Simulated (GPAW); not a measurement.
# Core-hole calculation of the As K edge in zinc-blende (GaAs)₁₋ₓ(AlAs)ₓ at x = 0.875

What does the As K edge look like in zinc-blende (GaAs)₁₋ₓ(AlAs)ₓ at x = 0.875?

Program: GPAW 26.7.0. Level of theory: X-ray absorption from dipole matrix elements to empty bands, plane-wave PAW LDA. Results are calculated unless marked as measured.

Report form: the programs' logs are mostly left out.

**1. The starting structure**

The cell holds 16 atoms: 7 Al, 8 As and 1 Ga. Its edges and angles: a = 8.004 Å, b = 8.004 Å, c = 8.004 Å, α = 60.0°, β = 60.0°, γ = 60.0°. 16-atom zinc-blende cell, 7 of 8 Ga sites taken by Al at random, lattice constants typed for the ends and interpolated (Vegard).

**2. Relaxation**

The cell was built by hand, so its atoms are relaxed first: near-edge features follow bond lengths closely.

Input file relax.py:

```python
import numpy as np
from ase import Atoms
from ase.parallel import parprint, paropen
from gpaw import GPAW, PW, FermiDirac, Mixer, MixerDif, setup_paths
from ase.optimize import BFGS

atoms = Atoms('AlAsAlAsAlAsAlAsAlAsAlAsAlAsGaAs',
    cell=[[0, 5.66, 5.66],
     [5.66, 0, 5.66],
     [5.66, 5.66, 0]],
    scaled_positions=[[0.998485, 0.999044, 0.000531],
     [0.12725, 0.124838, 0.121903],
     [0.002702, 0.999457, 0.497479],
     [0.123086, 0.128668, 0.6259],
     [0.000373, 0.498398, 0.999423],
     [0.128654, 0.626564, 0.122834],
     [0.998203, 0.496241, 0.500207],
     [0.127113, 0.623169, 0.626938],
     [0.50184, 0.997203, 0.999847],
     [0.624773, 0.125922, 0.12897],
     [0.498811, 0.001694, 0.499848],
     [0.625097, 0.126938, 0.626428],
     [0.50349, 0.500756, 0.99956],
     [0.621865, 0.623898, 0.124688],
     [0.498289, 0.499453, 0.502037],
     [0.620192, 0.623948, 0.621407]],
    pbc=True)
atoms.calc = GPAW(legacy_gpaw=True, mode=PW(400, force_complex_dtype=True), xc='LDA', setups={},
    kpts={'size': (3, 3, 3), 'gamma': True}, occupations=FermiDirac(0.08),
    charge=0, mixer=Mixer(0.1, 5, 50), maxiter=150,
    convergence={'density': 0.0001, 'eigenstates': 1e-6}, txt='relax.txt')
steps = []
opt = BFGS(atoms, logfile='-')
opt.attach(lambda: steps.append([atoms.get_potential_energy(), float(np.linalg.norm(atoms.get_forces(), axis=1).max())]))
done = opt.run(fmax=0.05, steps=30)
out = dict(done=bool(done), steps=steps, frac=atoms.get_scaled_positions().tolist())
import json
with paropen('out.json', 'w') as f:
    json.dump(out, f)
```

Started as:

```bash
$ OMP_NUM_THREADS=1 mpirun -n 4 gpaw python relax.py
```

Wall time 38 s (4 MPI ranks of AMD EPYC 9R45, shared host); peak memory 0.33 GiB; 2.5 min of CPU time.

In 4 steps the energy fell by 81 meV (energies extrapolated to zero smearing) and the largest force to 0.045 eV/Å. Atom 16 (As; the text counts from 1, the script from 0) is among those that moved most, by 0.05 Å.

**3. The field without a hole**

The ground state comes first: it tells whether the system has a gap, which decides how the excited electron is treated.

Input file scf.py:

```python
import numpy as np
from ase import Atoms
from ase.parallel import parprint, paropen
from gpaw import GPAW, PW, FermiDirac, Mixer, MixerDif, setup_paths
from gpaw.test import gen
setup_paths.insert(0, '.')
gen('As', name='nch1s', xcname='LDA', corehole=(1, 0, 0), write_xml=True)
from gpaw.mpi import world
world.barrier()

atoms = Atoms('AlAsAlAsAlAsAlAsAlAsAlAsAlAsGaAs',
    cell=[[0, 5.66, 5.66],
     [5.66, 0, 5.66],
     [5.66, 5.66, 0]],
    scaled_positions=[[0.9992163, 0.9995524, 0.0005914],
     [0.1265547, 0.1243378, 0.1234389],
     [0.0022467, 0.9998459, 0.4981649],
     [0.1240386, 0.1252881, 0.6255947],
     [0.0004718, 0.4993323, 0.0009013],
     [0.1265072, 0.6245021, 0.1241984],
     [0.9983816, 0.5006815, 0.4989307],
     [0.1225653, 0.624754, 0.6255097],
     [0.5013731, 0.9994027, 0.0007907],
     [0.624412, 0.1251876, 0.1264382],
     [0.4986937, 0.0009779, 0.501624],
     [0.6270154, 0.1232608, 0.6256612],
     [0.5013868, 0.499784, 0.9980297],
     [0.625659, 0.6243678, 0.1245307],
     [0.4981229, 0.4988153, 0.499957],
     [0.6235774, 0.6261044, 0.6236443]],
    pbc=True)
atoms.calc = calc = GPAW(legacy_gpaw=True, mode=PW(400, force_complex_dtype=True), xc='LDA', setups={1: 'nch1s'},
    kpts={'size': (3, 3, 3), 'gamma': True}, occupations=FermiDirac(0.05),
    charge=0, mixer=Mixer(0.1, 5, 50), maxiter=150,
    convergence={'density': 0.0001, 'eigenstates': 1e-6}, txt='scf.txt')
energy = atoms.get_potential_energy() + calc.get_reference_energy()
ef = calc.get_fermi_level()
out = dict(energy=energy, fermi=ef, forces=atoms.get_forces().tolist())
parprint(f'all-electron energy {energy:.4f} eV, Fermi level {ef:.4f} eV')
ev = np.array([[calc.get_eigenvalues(k, s) for k in range(len(calc.get_ibz_k_points()))] for s in range(calc.get_number_of_spins())])
out['homo'], out['lumo'], out['counts'] = ev[ev < ef].max(), ev[ev > ef].min(), sorted(set((ev < ef).sum((0, 2)).tolist()))
out['filled'] = (ev[:, 0] < ef).sum(1).tolist()
import json
with paropen('out.json', 'w') as f:
    json.dump(out, f)
```

Started as:

```bash
$ OMP_NUM_THREADS=1 mpirun -n 4 gpaw python scf.py
```

Elapsed: 14 s, on 4 MPI ranks; peak memory 0.32 GiB.

The mesh shows a gap of 1.15 eV. The excited electron is kept all the same, so that all members of the series, with or without a gap, are treated alike.

**4. Cell without a hole, the energy reference**

The photon energy needs a difference of total energies, so the cell and mesh of the coming hole run are first run without a hole.

scf.py, as its differences from that of step 3:

```diff
@@ -32,3 +32,3 @@
 atoms.calc = calc = GPAW(legacy_gpaw=True, mode=PW(400, force_complex_dtype=True), xc='LDA', setups={1: 'nch1s'},
-    kpts={'size': (3, 3, 3), 'gamma': True}, occupations=FermiDirac(0.05),
+    kpts={'size': (3, 3, 3), 'gamma': True}, occupations=FermiDirac(0.02),
     charge=0, mixer=Mixer(0.1, 5, 50), maxiter=150,
```

It took 14 s on 4 MPI ranks; peak memory 0.32 GiB.

Reference energy: -590299.270 eV with the cores included.

**5. Spectrum with XCH, As atom 2**

The holes are 8.0 Å apart. In GPAW the data set carries the hole's charge, so charge=0 means a charged cell and charge=-1 a neutral one. The excited electron is kept in the cell, where it fills the lowest empty states and screens the hole. After the field has converged, empty bands are computed with the density fixed and the dipole matrix elements are summed.

The absorber has 4 Al at 2.45 Å (tetrahedral).

Input file xas.py:

```python
import numpy as np
from ase import Atoms
from ase.parallel import parprint, paropen
from gpaw import GPAW, PW, FermiDirac, Mixer, MixerDif, setup_paths
from gpaw.test import gen
setup_paths.insert(0, '.')
gen('As', name='fch1s', xcname='LDA', corehole=(1, 0, 1), write_xml=True)
from gpaw.mpi import world
world.barrier()

atoms = Atoms('AlAsAlAsAlAsAlAsAlAsAlAsAlAsGaAs',
    cell=[[0, 5.66, 5.66],
     [5.66, 0, 5.66],
     [5.66, 5.66, 0]],
    scaled_positions=[[0.9992163, 0.9995524, 0.0005914],
     [0.1265547, 0.1243378, 0.1234389],
     [0.0022467, 0.9998459, 0.4981649],
     [0.1240386, 0.1252881, 0.6255947],
     [0.0004718, 0.4993323, 0.0009013],
     [0.1265072, 0.6245021, 0.1241984],
     [0.9983816, 0.5006815, 0.4989307],
     [0.1225653, 0.624754, 0.6255097],
     [0.5013731, 0.9994027, 0.0007907],
     [0.624412, 0.1251876, 0.1264382],
     [0.4986937, 0.0009779, 0.501624],
     [0.6270154, 0.1232608, 0.6256612],
     [0.5013868, 0.499784, 0.9980297],
     [0.625659, 0.6243678, 0.1245307],
     [0.4981229, 0.4988153, 0.499957],
     [0.6235774, 0.6261044, 0.6236443]],
    pbc=True)
atoms.calc = calc = GPAW(legacy_gpaw=True, mode=PW(400, force_complex_dtype=True), xc='LDA', setups={1: 'fch1s'},
    kpts={'size': (3, 3, 3), 'gamma': True}, occupations=FermiDirac(0.04),
    charge=-1, mixer=Mixer(0.1, 5, 50), maxiter=150,
    convergence={'density': 0.0001, 'eigenstates': 1e-6}, txt='scf.txt')
energy = atoms.get_potential_energy() + calc.get_reference_energy()
ef = calc.get_fermi_level()
out = dict(energy=energy, fermi=ef, forces=atoms.get_forces().tolist())
parprint(f'all-electron energy {energy:.4f} eV, Fermi level {ef:.4f} eV')
ev = np.array([[calc.get_eigenvalues(k, s) for k in range(len(calc.get_ibz_k_points()))] for s in range(calc.get_number_of_spins())])
out['homo'], out['lumo'], out['counts'] = ev[ev < ef].max(), ev[ev > ef].min(), sorted(set((ev < ef).sum((0, 2)).tolist()))
out['filled'] = (ev[:, 0] < ef).sum(1).tolist()

from ase.units import Ha
from gpaw.xas import dipole_matrix_elements
nb = int(calc.get_number_of_electrons() / 2) + 185
top, nb = nb, nb + 8 + nb // 12
nscf = calc.fixed_density(kpts={'size': (4, 4, 4), 'gamma': True}, nbands=nb,
    convergence={'bands': top, 'eigenstates': 5e-3}, maxiter=60, txt='nscf.txt')
cell = atoms.cell.array
ops = [cell.T @ U.T @ np.linalg.inv(cell.T) for U in nscf.wfs.kd.symmetry.op_scc]
filled = [32]  # bands filled in the ground state, by spin
E = np.arange(-6, 30, 0.1)
fwhm = np.interp(E, [4, 25], [2.14, 3.5])
Y, X, zero, highest = 0, 0, 1e9, 1e9
for spin in range(nscf.get_number_of_spins()):
    wfs = nscf.wfs
    mine = wfs.bd.get_slice()  # this rank's bands
    A = dipole_matrix_elements(wfs.setups[1])
    eps = np.zeros((wfs.kd.nibzkpts, nb))
    d = np.zeros((3, A.shape[1], wfs.kd.nibzkpts, nb), complex)
    for kpt in wfs.kpt_u:
        if kpt.s == spin and 1 in kpt.P_ani:
            eps[kpt.k, mine] = kpt.eps_n * Ha
            d[:, :, kpt.k, mine] = (kpt.weight * wfs.nspins / 2) ** 0.5 * np.inner(A, kpt.P_ani[1])
    world.sum(eps)
    world.sum(d)
    T = np.einsum('amkn,bmkn->abkn', d, d.conj()).real
    T = sum(np.einsum('ai,ijkn,bj->abkn', R, T, R) for R in ops) / len(ops)
    empty = np.ones_like(eps, bool) & (np.arange(nb) >= filled[spin])
    zero, highest = min(zero, eps[empty].min()), min(highest, eps[:, top - 1].min())
    lines = [(eps, T, empty)] if spin == 0 else lines + [(eps, T, empty)]
for eps, T, empty in lines:
    f = np.einsum('aakn->akn', T).reshape(3, -1)
    x = eps.ravel() - zero
    w = np.interp(x, E, fwhm) / 2.35482
    g = np.exp(-0.5 * ((E[:, None] - x) / w) ** 2) / (w * (2 * np.pi) ** 0.5)
    Y = Y + (f * empty.ravel()) @ g.T
    X = X + (f * ~empty.ravel()) @ g.T
out.update(E=E.round(2).tolist(), xas=Y.tolist(), xes=X.tolist(), zero=zero, valid=highest - zero, nk=len(eps), nb=nb)
for i in range(0, len(E), 10):
    parprint(f'{E[i]:7.2f}', *(f'{v:10.3e}' for v in Y[:, i]))
import json
with paropen('out.json', 'w') as f:
    json.dump(out, f)
```

Started as:

```bash
$ OMP_NUM_THREADS=1 mpirun -n 4 gpaw python xas.py
```

Wall time 2.1 min (4 MPI ranks); peak memory 0.72 GiB; 8.5 min of CPU time.

The As K spectrum, As atom 2, excited-electron core hole (neutral cell) (energy from the bottom of the conduction band, which holds the excited electron; intensity scaled to a mean of 1 over the first 20 eV):

| E (eV) | intensity |
| --- | --- |
| -2.0 | 0.00 |
| -1.0 | 0.02 |
| 0.0 | 0.19 |
| 1.0 | 0.61 |
| 2.0 | 0.97 |
| 3.0 | 1.18 |
| 4.0 | 1.38 |
| 5.0 | 1.32 |
| 6.0 | 1.38 |
| 7.0 | 1.35 |
| 8.0 | 1.16 |
| 9.0 | 1.00 |
| 10.0 | 0.84 |
| 11.0 | 0.81 |
| 12.0 | 0.92 |
| 13.0 | 1.00 |
| 14.0 | 0.91 |
| 15.0 | 0.82 |
| 16.0 | 0.88 |
| 17.0 | 0.96 |
| 18.0 | 0.94 |
| 19.0 | 0.90 |
| 20.0 | 0.92 |
| 21.0 | 0.91 |
| 22.0 | 0.85 |
| 23.0 | 0.84 |
| 24.0 | 0.95 |
| 25.0 | 1.07 |
| 26.0 | 1.05 |
| 27.0 | 0.88 |

Main maxima below 26 eV (height): 4.2 eV (1.38), 6.4 eV (1.41), 13.0 eV (1.00), 17.2 eV (0.96), 20.4 eV (0.93) and 25.4 eV (1.08). A K edge sees empty p states on the absorber.

The energy difference (zero at 11881 eV) isn't read as a photon energy: for so heavy an absorber the terms left out (the hole's spin, the functional's error) amount to tens of eV or more.

**6. Reference energy of the cell**

The absorbing element, whose data set is made anew, changes for the next run, so it gets a reference energy of its own.

scf.py, as its differences from that of step 4:

```diff
@@ -6,3 +6,3 @@
 setup_paths.insert(0, '.')
-gen('As', name='nch1s', xcname='LDA', corehole=(1, 0, 0), write_xml=True)
+gen('Ga', name='nch1s', xcname='LDA', corehole=(1, 0, 0), write_xml=True)
 from gpaw.mpi import world
@@ -31,3 +31,3 @@
     pbc=True)
-atoms.calc = calc = GPAW(legacy_gpaw=True, mode=PW(400, force_complex_dtype=True), xc='LDA', setups={1: 'nch1s'},
+atoms.calc = calc = GPAW(legacy_gpaw=True, mode=PW(400, force_complex_dtype=True), xc='LDA', setups={14: 'nch1s'},
     kpts={'size': (3, 3, 3), 'gamma': True}, occupations=FermiDirac(0.02),
```

Started as:

```bash
$ OMP_NUM_THREADS=1 mpirun -n 4 gpaw python scf.py
```

Wall time 14 s (4 MPI ranks); peak memory 0.32 GiB; 57 s of CPU time.

Reference energy: -590299.270 eV with the cores included.

**7. Spectrum with XCH, Ga atom 15**

The holes are 8.0 Å apart. The excited electron is kept in the cell, where it fills the lowest empty states and screens the hole. After the field has converged, empty bands are computed with the density fixed and the dipole matrix elements are summed.

The absorber has 4 As at 2.45 Å (tetrahedral).

xas.py, as its differences from that of step 5:

```diff
@@ -6,3 +6,3 @@
 setup_paths.insert(0, '.')
-gen('As', name='fch1s', xcname='LDA', corehole=(1, 0, 1), write_xml=True)
+gen('Ga', name='fch1s', xcname='LDA', corehole=(1, 0, 1), write_xml=True)
 from gpaw.mpi import world
@@ -31,3 +31,3 @@
     pbc=True)
-atoms.calc = calc = GPAW(legacy_gpaw=True, mode=PW(400, force_complex_dtype=True), xc='LDA', setups={1: 'fch1s'},
+atoms.calc = calc = GPAW(legacy_gpaw=True, mode=PW(400, force_complex_dtype=True), xc='LDA', setups={14: 'fch1s'},
     kpts={'size': (3, 3, 3), 'gamma': True}, occupations=FermiDirac(0.04),
@@ -53,3 +53,3 @@
 E = np.arange(-6, 30, 0.1)
-fwhm = np.interp(E, [4, 25], [2.14, 3.5])
+fwhm = np.interp(E, [4, 25], [1.82, 3.5])
 Y, X, zero, highest = 0, 0, 1e9, 1e9
@@ -58,3 +58,3 @@
     mine = wfs.bd.get_slice()  # this rank's bands
-    A = dipole_matrix_elements(wfs.setups[1])
+    A = dipole_matrix_elements(wfs.setups[14])
     eps = np.zeros((wfs.kd.nibzkpts, nb))
@@ -62,5 +62,5 @@
     for kpt in wfs.kpt_u:
-        if kpt.s == spin and 1 in kpt.P_ani:
+        if kpt.s == spin and 14 in kpt.P_ani:
             eps[kpt.k, mine] = kpt.eps_n * Ha
-            d[:, :, kpt.k, mine] = (kpt.weight * wfs.nspins / 2) ** 0.5 * np.inner(A, kpt.P_ani[1])
+            d[:, :, kpt.k, mine] = (kpt.weight * wfs.nspins / 2) ** 0.5 * np.inner(A, kpt.P_ani[14])
     world.sum(eps)
```

Started as:

```bash
$ OMP_NUM_THREADS=1 mpirun -n 4 gpaw python xas.py
```

The job ended after 2.1 min (4 MPI ranks; peak memory 0.71 GiB).

The Ga K spectrum, Ga atom 15, excited-electron core hole (neutral cell) (energy from the bottom of the conduction band, which holds the excited electron; intensity scaled to a mean of 1 over the first 20 eV):

| E (eV) | intensity |
| --- | --- |
| -2.0 | 0.00 |
| -1.4 | 0.00 |
| -0.8 | 0.01 |
| -0.2 | 0.06 |
| 0.4 | 0.18 |
| 1.0 | 0.39 |
| 1.6 | 0.66 |
| 2.2 | 0.98 |
| 2.8 | 1.34 |
| 3.4 | 1.73 |
| 4.0 | 2.01 |
| 4.6 | 1.95 |
| 5.2 | 1.57 |
| 5.8 | 1.19 |
| 6.4 | 0.99 |
| 7.0 | 0.95 |
| 7.6 | 0.94 |
| 8.2 | 0.92 |
| 8.8 | 0.87 |
| 9.4 | 0.85 |
| 10.0 | 0.87 |
| 10.6 | 0.93 |
| 11.2 | 1.03 |
| 11.8 | 1.15 |
| 12.4 | 1.22 |
| 13.0 | 1.20 |
| 13.6 | 1.10 |
| 14.2 | 0.97 |
| 14.8 | 0.86 |
| 15.4 | 0.77 |
| 16.0 | 0.72 |
| 16.6 | 0.73 |
| 17.2 | 0.76 |
| 17.8 | 0.80 |
| 18.4 | 0.81 |
| 19.0 | 0.79 |
| 19.6 | 0.76 |
| 20.2 | 0.73 |
| 20.8 | 0.72 |
| 21.4 | 0.71 |
| 22.0 | 0.70 |
| 22.6 | 0.70 |
| 23.2 | 0.69 |
| 23.8 | 0.69 |
| 24.4 | 0.69 |
| 25.0 | 0.69 |
| 25.6 | 0.70 |
| 26.2 | 0.72 |
| 26.8 | 0.74 |
| 27.4 | 0.75 |
| 28.0 | 0.75 |

Main maxima below 27 eV (height): 4.2 eV (2.04), 12.6 eV (1.22) and 18.4 eV (0.81). 

The energy difference (zero at 10381 eV) isn't read as a photon energy: for so heavy an absorber the terms left out (the hole's spin, the functional's error) amount to tens of eV or more.

**8. Results**

```json
{
 "absorber and edge": "As K, atom 2 of the ground-state input (counted from 1)",
 "surroundings": "4 Al at 2.45 Å (tetrahedral)",
 "highest intensity below 24 eV": "6.4 eV above the zero, height 1.41"
}
```

In words: The As K edge of atom 2, with 4 Al at 2.45 Å (tetrahedral), has its highest intensity of the first 24 eV at 6.4 eV above the zero, 1.4 times the mean level of the first 20 eV (Gaussian full width 2.14 eV up to 4 eV, rising linearly to 3.5 eV at 25 eV). The script folds with a Gaussian, whereas the core hole's own line is a Lorentzian, so the onset is too steep and the first peak too high.

[Logs are printed without paths, hosts, clocks, repeated set-up lines and the standing remarks that a program may print on its own settings, such as how far it seeks lower states.]

[Hosts, paths, dates, database ids (printed as entryN), source tags and the programs' standing remarks are cut or masked in the printed files.]

[Lists of maxima count a maximum above −3 eV only where it reaches 4 % of the highest in the window and stands out from its surroundings by 2 % of it (1.5 % where it reaches 55 %); shoulders and weaker maxima are passed over, and of the rest the first, up to two pre-edge ones and the few strongest are named.]
